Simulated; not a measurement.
**Electron–phonon scattering in VMo2 in the C11b ordering**

Question: is the lattice of VMo2 in the C11b ordering stable, and if so, what are its coupling constant and resistivity?

Calculated with an electronic-structure code; DFT PBE, scalar-relativistic, plane waves, PAW, in the first sound run; inputs show where later runs differ.

This is a report of a sequence of runs, with most program output left out.

The structure was built from a prototype and need not be the compound's stable phase.

**1. Starting point**

It takes space group I4/mmm (No. 139, tetragonal). Conventional cell: a = 3.108 Å, b = 3.108 Å, c = 9.324 Å, α = 90.00°, β = 90.00°, γ = 90.00°. V has 8 Mo at 2.69 Å nearest. Nearest to Mo lie 4 V at 2.69 Å and 4 Mo at 2.69 Å. Farther neighbours are not listed.

**2. Relaxing cell and atoms**

Lattice constant and positions set the bands and the force constants, so the cell is relaxed first.

File input.yaml:

```yaml
crystal:
  lattice:
    - [3.10787, 0.0, 0.0]
    - [0.0, 3.10787, 0.0]
    - [1.55393, 1.55393, 4.6618]
  atoms:
    - { symbol: V, position: [0.0, 0.0, 0.0] }
    - { symbol: Mo, position: [0.66666667, 0.66666667, 0.66666667] }
    - { symbol: Mo, position: [0.33333333, 0.33333333, 0.33333333] }
kpoints:
  mp_grid: { grid: [10, 10, 10] }
hamiltonian:
  xc: pbe
scf:
  occupations: { method: gaussian, width: 0.1 }
output:
  forces: true
  stress: true
  eigenvalues: true
relax:
  adjacent_minimum: "off"
  f_tol: 0.005
  max_steps: 80
  cell: { stress_tol: 0.05 }
```

Launch:

```console
$ dft run input.yaml --threads 4 --pin off --max-ram 8192MiB --backend cpu --events-out ev --progress --plain --runs-dir out
```

Elapsed: 6.5 s, on 4 threads of Intel Xeon 6975P-C (Granite Rapids), shared host; peak memory 0.55 GiB.

This run has no spin polarisation, although V can carry a moment.

Relaxation path:

| step | energy less that of the first step (eV) | largest force component (eV/Å) | pressure (GPa) | volume (Å³) |
| --- | --- | --- | --- | --- |
| 1 | 0.0000 | 0.2593 | -1.00 | 45.03 |
| 2 | -0.0005 | 0.2451 | 0.92 | 44.58 |
| 3 | -0.0038 | 0.0041 | -0.02 | 44.79 |
| 4 | -0.0038 | 0.0141 | -0.03 | 44.79 |
| 5 | -0.0039 | 0.0000 | 0.00 | 44.79 |
| 6* | -0.0038 | 0.0000 | 0.00 | 44.79 |

Relaxation steps marked * repeat the geometry before them on a plane-wave basis chosen anew for their cell, so energy and pressure can jump there.

The run keeps the 16 symmetry operations that it works with, so distortions that break them were not tested.

| conventional cell, symmetrised | before | after | change |
| --- | --- | --- | --- |
| a (Å) | 3.108 | 3.103 | -0.1 % |
| b (Å) | 3.108 | 3.103 | -0.1 % |
| c (Å) | 9.324 | 9.300 | -0.3 % |
| volume (Å³/atom) | 15.01 | 14.93 | -0.5 % |

The atoms that moved most (Å, as changes of fractional coordinates times the final cell):

| atom | dx | dy | dz | length |
| --- | --- | --- | --- | --- |
| Mo2 | 0.000 | 0.000 | 0.012 | 0.012 |
| Mo3 | 0.000 | 0.000 | -0.012 | 0.012 |

The relaxed structure:

```xyz
3
Lattice="3.1034 0.0000 0.0000 0.0000 3.1034 0.0000 1.5517 1.5517 4.6501" Properties=species:S:1:pos:R:3 pbc="T T T"
V     0.0000    0.0000    0.0000
Mo    3.1034    3.1034    3.1116
Mo    1.5517    1.5517    1.5385
```

This step gave:

| Property | Result |
| --- | --- |
| pressure | -0.002613 GPa |
| volume per atom | 14.93 Å³ |
| metallic on mesh | yes |
| gap on the k-mesh | 0 eV |

The largest force is now 4.4e-5 eV/Å and the largest stress component 0.0063 GPa.

**3. Relaxing tightly for phonons**

No force is left; the cell is relaxed once more with another smearing and tight thresholds.

File input.yaml:

```yaml
crystal:
  lattice:
    - [3.1034014897, 0.0, 1.6643e-06]
    - [0.0, 3.1034014897, 1.6643e-06]
    - [1.5516982511, 1.5516982511, 4.6501040346]
  atoms:
    - { symbol: V, position: [0.0, 0.0, 0.0] }
    - { symbol: Mo, position: [0.6654219511, 0.6654219511, 0.6691560977] }
    - { symbol: Mo, position: [0.3345780489, 0.3345780489, 0.3308439023] }
kpoints:
  mp_grid: { grid: [10, 10, 10] }
hamiltonian:
  xc: pbe
scf:
  occupations: { method: methfessel_paxton, width: 0.2 }
output:
  forces: true
  stress: true
  eigenvalues: true
relax:
  adjacent_minimum: "off"
  f_tol: 0.001
  max_steps: 60
  cell: { stress_tol: 0.01 }
```

Elapsed: 4 s, on 4 threads; peak memory 0.54 GiB.

Little changed from the start: no atom moved by 0.005 Å and no cell edge by 0.1 %.

This step gave:

| Quantity | Value |
| --- | --- |
| pressure | 1.48e-4 GPa |

The largest force is now 6.0e-5 eV/Å and the largest stress component 1.7e-4 GPa, small enough for phonons.

**4. Lattice stability: q 2×2×2, k 6×6×6**

Before any scattering is computed, the phonons show whether the structure is a minimum.

File input.yaml:

```yaml
crystal:
  lattice:
    - [3.1035034862, 0.0, 1.6643e-06]
    - [0.0, 3.1035034862, 1.6643e-06]
    - [1.5517492495, 1.5517492495, 4.6497902327]
  atoms:
    - { symbol: V, position: [0.0, 0.0, 0.0] }
    - { symbol: Mo, position: [0.6654213745, 0.6654213745, 0.669157251] }
    - { symbol: Mo, position: [0.3345786255, 0.3345786255, 0.330842749] }
kpoints:
  mp_grid: { grid: [6, 6, 6] }
hamiltonian:
  xc: pbe
scf:
  occupations: { method: methfessel_paxton, width: 0.2 }
output:
  eigenvalues: true
phonons:
  method: dfpt
  qmesh: [2, 2, 2]
  temperatures: { t_max: 1000, t_step: 50 }
  qpath:
    path:
      - [[0.0, 0.0, 0.0], [0.5, 0.5, 0.5], [0.5, 0.5, 0.75], [0.5, 0.0, 0.5], [0.0, 0.0, 0.0], [0.0, 0.0, 0.5], [0.44431374, 0.0, 0.72215687]]
      - [[0.55568626, 0.0, 0.27784313], [0.0, 0.0, 0.0]]
      - [[0.5, 0.5, 0.5], [0.55568626, 0.44431374, 0.5]]
      - [[0.44431374, 0.44431374, 0.94431374], [0.0, 0.0, 0.5]]
    npoints: 10
```

Wall time 36 s (4 threads); peak memory 0.87 GiB; 2.2 min of CPU time.

Numbers from this step:

```
zero point energy                                                              : 0.1179 eV/cell
share of imaginary modes in the plain interpolation between solved wavevectors : 0
highest frequency, solved or plainly interpolated                              : 300.3 cm⁻¹
Debye temperature (second moment)                                              : 403 K
```

Solved on the 2×2×2 mesh alone; all other wavevectors are interpolated. The phonon branches at the labelled points (cm⁻¹):

| point | branch 1 | branch 2 | branch 3 | branch 4 | branch 5 | branch 6 | branch 7 | branch 8 | branch 9 |
| --- | --- | --- | --- | --- | --- | --- | --- | --- | --- |
| Γ | 0 | 0 | 0 | 199 | 199 | 211 | 211 | 266 | 300 |
| halfway | 119 | 153 | 184 | 205 | 220 | 232 | 247 | 251 | 272 |
| X | 183 | 208 | 210 | 213 | 231 | 250 | 256 | 262 | 267 |
| halfway | 185 | 208 | 210 | 210 | 233 | 246 | 257 | 263 | 266 |
| P | 189 | 205 | 209 | 209 | 239 | 239 | 258 | 265 | 265 |
| halfway | 176 | 190 | 198 | 198 | 227 | 228 | 252 | 264 | 275 |
| N | 156 | 163 | 166 | 192 | 209 | 219 | 259 | 270 | 289 |
| halfway | 70 | 99 | 171 | 190 | 212 | 220 | 237 | 265 | 282 |
| Γ | 0 | 0 | 0 | 199 | 199 | 211 | 211 | 266 | 300 |
| halfway | 59 | 59 | 124 | 156 | 156 | 253 | 253 | 254 | 295 |
| M | 96 | 96 | 125 | 125 | 202 | 227 | 273 | 273 | 284 |
| halfway | 124 | 151 | 156 | 169 | 212 | 220 | 246 | 268 | 288 |
| S | 164 | 168 | 174 | 192 | 202 | 218 | 256 | 263 | 294 |
| jump to S0 | 164 | 168 | 174 | 192 | 202 | 218 | 256 | 263 | 294 |
| halfway | 68 | 93 | 184 | 195 | 214 | 225 | 232 | 264 | 281 |
| Γ | 0 | 0 | 0 | 199 | 199 | 211 | 211 | 266 | 300 |
| jump to X | 183 | 208 | 210 | 213 | 231 | 250 | 256 | 262 | 267 |
| halfway | 183 | 207 | 209 | 214 | 230 | 248 | 257 | 261 | 267 |
| R | 184 | 206 | 207 | 215 | 229 | 245 | 258 | 261 | 267 |
| jump to G | 184 | 206 | 207 | 215 | 229 | 245 | 258 | 261 | 267 |
| halfway | 162 | 173 | 176 | 189 | 215 | 217 | 258 | 261 | 272 |
| M | 96 | 96 | 125 | 125 | 202 | 227 | 273 | 273 | 284 |

Lowest modes at the softest wavevector of the mesh. Modes at q = (0.000, 0.000, 0.500), with each element's share of the kinetic energy:

| mode | frequency (cm⁻¹) | V % | Mo % |
| --- | --- | --- | --- |
| 1 | 95.5 | 0 | 100 |
| 2 | 95.5 | 0 | 100 |
| 3 | 124.6 | 49 | 51 |
| 4 | 124.6 | 49 | 51 |
| 5 | 201.6 | 0 | 100 |
| 6 | 227.0 | 6 | 94 |

Displacements in mode 1 (95.5 cm⁻¹), the largest set to 1, in the home cell (x, y, z of the real part, then of the imaginary part):
```
V1   0.00  0.00  0.00  0.00  0.00  0.00
Mo2 -0.15 -1.00  0.00  0.12 -0.02  0.00
Mo3 -0.15 -1.00  0.00  0.12 -0.02  0.00
```

Displacements in mode 6 (227.0 cm⁻¹), the largest set to 1, in the home cell:
```
V1   0.00  0.00  0.48
Mo2  0.00  0.00 -1.00
Mo3  0.00  0.00  1.00
```

Among the solved wavevectors the lowest mode, translations apart, is 95.5 cm⁻¹, so these are real on this k mesh.

**5. Electron–phonon run: q 2×2×2, k 6×6×6, scattering 8×8×8**

The cheapest meshes give a first estimate and the cost of a run.

input.yaml: that of step 4 with these lines changed.

```diff
@@ -28 +28,5 @@
     npoints: 10
+  electrical_resistivity:
+    mesh: [8, 8, 8]
+    temperatures: [20.0, 50.0, 77.0, 100.0, 150.0, 200.0, 300.0, 400.0, 600.0, 800.0]
+  electron_occupations: "off"
```

Elapsed: 75 s, on 4 threads; peak memory 0.87 GiB; 4.4 min of CPU time.

Numbers from this step:

| Quantity | Value |
| --- | --- |
| resistivity at 300 K | 5.025 μΩ cm, mean of the axes |
| coupling constant λ | 0.2422 |
| density of states at the Fermi level | 0.7981 states/eV a spin and cell |
| log mean phonon energy ħω_log | 24.2 meV |
| transport coupling constant λ_tr | 0.2419, 0.2419, 0.2408 (xx, yy, zz) |
| Drude plasma energy | 7.27, 7.27, 6.972 eV (xx, yy, zz) |
| resistivity times mean free path | 7.446, 7.446, 7.628 × 10⁻¹⁶ Ω m² (xx, yy, zz) |
| second-moment phonon energy ħω₂ | 26.58 meV, from the broadened α²F curve |

Resistivity, by row:

| T (K) | ρ_xx (μΩ cm) | ρ_yy | ρ_zz | ρ by Ziman's lowest order, mean | ρ by relaxation times, mean | within 2 % of the coarser mesh |
| --- | --- | --- | --- | --- | --- | --- |
| 20 | 0.001111 | 0.001111 | 0.001171 | 0.004284 | 0.002123 | no |
| 50 | 0.07994 | 0.07994 | 0.0782 | 0.1296 | 0.08989 | no |
| 77 | 0.3797 | 0.3797 | 0.3856 | 0.5003 | 0.41 | no |
| 100 | 0.7849 | 0.7849 | 0.8128 | 0.9476 | 0.842 | no |
| 150 | 1.837 | 1.837 | 1.941 | 2.04 | 1.964 | no |
| 200 | 2.897 | 2.897 | 3.086 | 3.137 | 3.095 | no |
| 300 | 4.907 | 4.907 | 5.262 | 5.252 | 5.242 | no |
| 400 | 6.837 | 6.837 | 7.352 | 7.306 | 7.305 | no |
| 600 | 10.64 | 10.64 | 11.47 | 11.37 | 11.37 | no |
| 800 | 14.45 | 14.45 | 15.61 | 15.46 | 15.46 | no |

By its own test the run is not converged in the mesh. λ = 0.242 and 5.03 μΩ cm at 300 K. The run's own test puts 102 % between its two finest meshes on the component of the resistivity at 300 K that moves most, so it is not converged.

**6. Coupling and resistivity: q 2×2×2, k 8×8×8, scattering 12×12×12**

The next rung changes the k mesh of the density and its response; the scattering mesh, which samples the Fermi surface.

input.yaml: that of step 5 with these lines changed.

```diff
@@ -10,3 +10,3 @@
 kpoints:
-  mp_grid: { grid: [6, 6, 6] }
+  mp_grid: { grid: [8, 8, 8] }
 hamiltonian:
@@ -29,4 +29,3 @@
   electrical_resistivity:
-    mesh: [8, 8, 8]
+    mesh: [12, 12, 12]
     temperatures: [20.0, 50.0, 77.0, 100.0, 150.0, 200.0, 300.0, 400.0, 600.0, 800.0]
-  electron_occupations: "off"
```

Run time: 2.7 min. Hardware: 4 threads; peak memory 1.4 GiB.

Numbers from this step:

| Item | Value |
| --- | --- |
| zero point energy | 0.1168 eV/cell |
| highest frequency, solved or plainly interpolated | 294.3 cm⁻¹ |
| Debye temperature (second moment) | 400 K |
| resistivity at 300 K | 5.263 μΩ cm, mean of the axes |
| coupling constant λ | 0.2397 |
| density of states at the Fermi level | 0.766 states/eV a spin and cell |
| log mean phonon energy ħω_log | 24.19 meV |
| transport coupling constant λ_tr | 0.2384, 0.2384, 0.238 (xx, yy, zz) |
| Drude plasma energy | 7.161, 7.161, 6.723 eV (xx, yy, zz) |
| resistivity times mean free path | 7.601, 7.601, 8.276 × 10⁻¹⁶ Ω m² (xx, yy, zz) |
| second-moment phonon energy ħω₂ | 26.45 meV, from the broadened α²F curve |

By its own test the run is not converged in the mesh. λ = 0.240 and 5.26 μΩ cm at 300 K, against 0.242 and 5.03 in the run with q 2×2×2, k 6×6×6, scattering 8×8×8 (-1.0 % and +4.7 %). The run's own test puts 37 % between its two finest meshes on the component of the resistivity at 300 K that moves most, more than that change. By the run's own test λ moves by 18 % between its two finest scattering meshes.

**7. Resistivity, another input**

A very cheap try on the fewest k-points, to see whether the input runs at all.

input.yaml: that of step 6 with these lines changed.

```diff
@@ -10,3 +10,3 @@
 kpoints:
-  mp_grid: { grid: [8, 8, 8] }
+  mp_grid: { grid: [2, 2, 2] }
 hamiltonian:
@@ -15,2 +15,3 @@
   occupations: { method: methfessel_paxton, width: 0.2 }
+  max_iter: 90
 output:
@@ -29,3 +30,4 @@
   electrical_resistivity:
-    mesh: [12, 12, 12]
+    mesh: [8, 8, 8]
     temperatures: [20.0, 50.0, 77.0, 100.0, 150.0, 200.0, 300.0, 400.0, 600.0, 800.0]
+  electron_occupations: "off"
```

It took 7.8 s on 4 threads; peak memory 0.81 GiB.

The run ended with an error.

The program's message: “electrical resistivity: the mode of lowest frequency at the wavevector [0.0000, -0.5000, 0.2500] is imaginary, -144.68 cm⁻¹ (written negative): the force constants describe an unstable lattice; relax …”

The change that led to it: q = [2, 2, 2], k = [2, 2, 2] and f = [8, 8, 8].

The input has a k mesh far too coarse; the first mend is to use a k mesh that resolves the Fermi surface, a multiple of the q mesh. Whether the lattice is stable then is a question of its own.

**8. Electron–phonon run: finite displacements, step 0.02 Å**

Finite displacements in a supercell are the other road to force constants and couplings; here with the base functional.

input.yaml: that of step 7 with these lines changed.

```diff
@@ -10,3 +10,3 @@
 kpoints:
-  mp_grid: { grid: [2, 2, 2] }
+  mp_grid: { grid: [6, 6, 6] }
 hamiltonian:
@@ -15,3 +15,2 @@
   occupations: { method: methfessel_paxton, width: 0.2 }
-  max_iter: 90
 output:
@@ -19,4 +18,4 @@
 phonons:
-  method: dfpt
-  qmesh: [2, 2, 2]
+  method: fd
+  supercell: [2, 2, 2]
   temperatures: { t_max: 1000, t_step: 50 }
@@ -33 +32,2 @@
   electron_occupations: "off"
+  amplitude: 0.02
```

It took 65 s on 4 threads; peak memory 2 GiB; 4 min of CPU time.

Numbers from this step:

| Item | Value |
| --- | --- |
| zero point energy | 0.1179 eV/cell |
| highest frequency, solved or plainly interpolated | 300.3 cm⁻¹ |
| Debye temperature (second moment) | 403 K |
| resistivity at 300 K | 5.025 μΩ cm, mean of the axes |
| coupling constant λ | 0.2422 |
| density of states at the Fermi level | 0.7981 states/eV a spin and cell |
| log mean phonon energy ħω_log | 24.2 meV |
| transport coupling constant λ_tr | 0.2419, 0.2419, 0.2408 (xx, yy, zz) |
| Drude plasma energy | 7.27, 7.27, 6.972 eV (xx, yy, zz) |
| resistivity times mean free path | 7.446, 7.446, 7.628 × 10⁻¹⁶ Ω m² (xx, yy, zz) |
| second-moment phonon energy ħω₂ | 26.58 meV, from the broadened α²F curve |

The Eliashberg function α²F has structure finer than the step of the table below, so its rows give means over 1 meV, whole bins alone (the curve runs from 0.145 to 37.1 meV). Peaks (meV: height): α²F 25.5: 0.256, 27.8: 0.254, 29.5: 0.184, 32.4: 0.388, 33.0: 0.396; α²F tr 25.5: 0.276, 27.8: 0.272, 33.0: 0.426.

Table of Eliashberg function α²F by phonon energy; means over each step:

| phonon energy (meV) | α²F | α²F tr |
| --- | --- | --- |
| 1 | 0 | 0 |
| 2 | 9.4e-5 | 1.7e-5 |
| 3 | 4.2e-4 | 1.7e-4 |
| 4 | 0.00116 | 4.9e-4 |
| 5 | 0.00212 | 9.6e-4 |
| 6 | 0.00320 | 0.00170 |
| 7 | 0.00432 | 0.00278 |
| 8 | 0.00551 | 0.00435 |
| 9 | 0.00702 | 0.00643 |
| 10 | 0.00883 | 0.00895 |
| 11 | 0.0116 | 0.0125 |
| 12 | 0.0157 | 0.0171 |
| 13 | 0.0188 | 0.0205 |
| 14 | 0.0216 | 0.0231 |
| 15 | 0.0244 | 0.0252 |
| 16 | 0.0276 | 0.0273 |
| 17 | 0.0346 | 0.0326 |
| 18 | 0.0449 | 0.0410 |
| 19 | 0.0583 | 0.0525 |
| 20 | 0.0701 | 0.0633 |
| 21 | 0.0828 | 0.0762 |
| 22 | 0.117 | 0.109 |
| 23 | 0.128 | 0.124 |
| 24 | 0.146 | 0.139 |
| 25 | 0.210 | 0.218 |
| 26 | 0.196 | 0.181 |
| 27 | 0.178 | 0.174 |
| 28 | 0.229 | 0.243 |
| 29 | 0.162 | 0.157 |
| 30 | 0.157 | 0.158 |
| 31 | 0.133 | 0.155 |
| 32 | 0.243 | 0.251 |
| 33 | 0.351 | 0.375 |
| 34 | 0.171 | 0.195 |
| 35 | 0.151 | 0.161 |
| 36 | 0.0836 | 0.0796 |

Resistivity, by row:

| T (K) | ρ_xx (μΩ cm) | ρ_yy | ρ_zz | ρ by Ziman's lowest order, mean | ρ by relaxation times, mean | within 2 % of the coarser mesh |
| --- | --- | --- | --- | --- | --- | --- |
| 20 | 0.001111 | 0.001111 | 0.001171 | 0.004284 | 0.002123 | no |
| 50 | 0.07995 | 0.07995 | 0.07821 | 0.1296 | 0.0899 | no |
| 77 | 0.3797 | 0.3797 | 0.3856 | 0.5003 | 0.4101 | no |
| 100 | 0.7849 | 0.7849 | 0.8129 | 0.9476 | 0.8421 | no |
| 150 | 1.837 | 1.837 | 1.941 | 2.04 | 1.964 | no |
| 200 | 2.897 | 2.897 | 3.086 | 3.137 | 3.095 | no |
| 300 | 4.907 | 4.907 | 5.262 | 5.252 | 5.242 | no |
| 400 | 6.837 | 6.837 | 7.352 | 7.306 | 7.306 | no |
| 600 | 10.64 | 10.64 | 11.47 | 11.37 | 11.37 | no |
| 800 | 14.45 | 14.45 | 15.61 | 15.46 | 15.46 | no |

By its own test the run is not converged in the mesh. λ = 0.242 and 5.03 μΩ cm at 300 K, against 0.242 and 5.03 in the run with q 2×2×2, k 6×6×6, scattering 8×8×8 (+0.0 % and +0.0 %).

**9. Relaxing tightly for phonons (PBE+D3(BJ), PAW)**

The cell is relaxed again with the dispersion correction; in a dense metal this tests the correction and need not improve the cell.

This step: DFT PBE+D3(BJ), scalar-relativistic, plane waves, PAW.

File input.yaml:

```yaml
crystal:
  lattice:
    - [3.1034014897, 0.0, 1.6643e-06]
    - [0.0, 3.1034014897, 1.6643e-06]
    - [1.5516982511, 1.5516982511, 4.6501040346]
  atoms:
    - { symbol: V, position: [0.0, 0.0, 0.0] }
    - { symbol: Mo, position: [0.6654219511, 0.6654219511, 0.6691560977] }
    - { symbol: Mo, position: [0.3345780489, 0.3345780489, 0.3308439023] }
kpoints:
  mp_grid: { grid: [10, 10, 10] }
hamiltonian:
  xc: pbe
  dispersion: d3bj
scf:
  occupations: { method: methfessel_paxton, width: 0.2 }
output:
  forces: true
  stress: true
  eigenvalues: true
relax:
  adjacent_minimum: "off"
  f_tol: 0.001
  max_steps: 60
  cell: { stress_tol: 0.01 }
```

Run time: 7.4 s. Hardware: 4 threads; peak memory 0.55 GiB; 26 s of CPU time.

The steps of the relaxation:

| step | energy less that of the first step (eV) | largest force component (eV/Å) | pressure (GPa) | volume (Å³) |
| --- | --- | --- | --- | --- |
| 1 | 0.0000 | 0.0013 | -7.85 | 44.79 |
| 2 | 0.0354 | 0.3425 | 12.65 | 41.44 |
| 3 | -0.0372 | 0.0160 | -0.59 | 43.43 |
| 4 | -0.0374 | 0.0029 | 0.04 | 43.32 |
| 5 | -0.0374 | 0.0001 | 0.01 | 43.32 |
| 6 | -0.0374 | 0.0000 | 0.00 | 43.32 |
| 7 | -0.0369 | 0.0000 | 0.01 | 43.32 |

The log counts 1 steps on a newly chosen plane-wave basis, not all of them marked here; energy and pressure can jump at such steps. Relaxation step 2 was tried and not accepted.

| conventional cell, symmetrised | before | after | change |
| --- | --- | --- | --- |
| a (Å) | 3.103 | 3.069 | -1.1 % |
| b (Å) | 3.103 | 3.069 | -1.1 % |
| c (Å) | 9.300 | 9.199 | -1.1 % |
| volume (Å³/atom) | 14.93 | 14.44 | -3.3 % |

Final coordinates:

```
V Mo
1.0
     3.06909    0.00000    0.00000
     0.00000    3.06909    0.00000
     1.53454    1.53454    4.59942
V Mo
1 2
Direct
  0.00000 0.00000 0.00000
  0.66500 0.66500 0.67001
  0.33500 0.33500 0.32999
```

This step gave:

- pressure: 0.006065 GPa
- volume per atom: 14.44 Å³

The largest force is now 2.7e-5 eV/Å and the largest stress component 0.0067 GPa, small enough for phonons.

[end of part 1 of 2]

[Logs are printed without paths, hosts, clocks, repeated set-up lines and the standing remarks that a program may print on its own settings, such as how far it seeks lower states.]

[Hosts, paths, dates, database ids (printed as entryN), source tags and the programs' standing remarks are cut or masked in the printed files.]
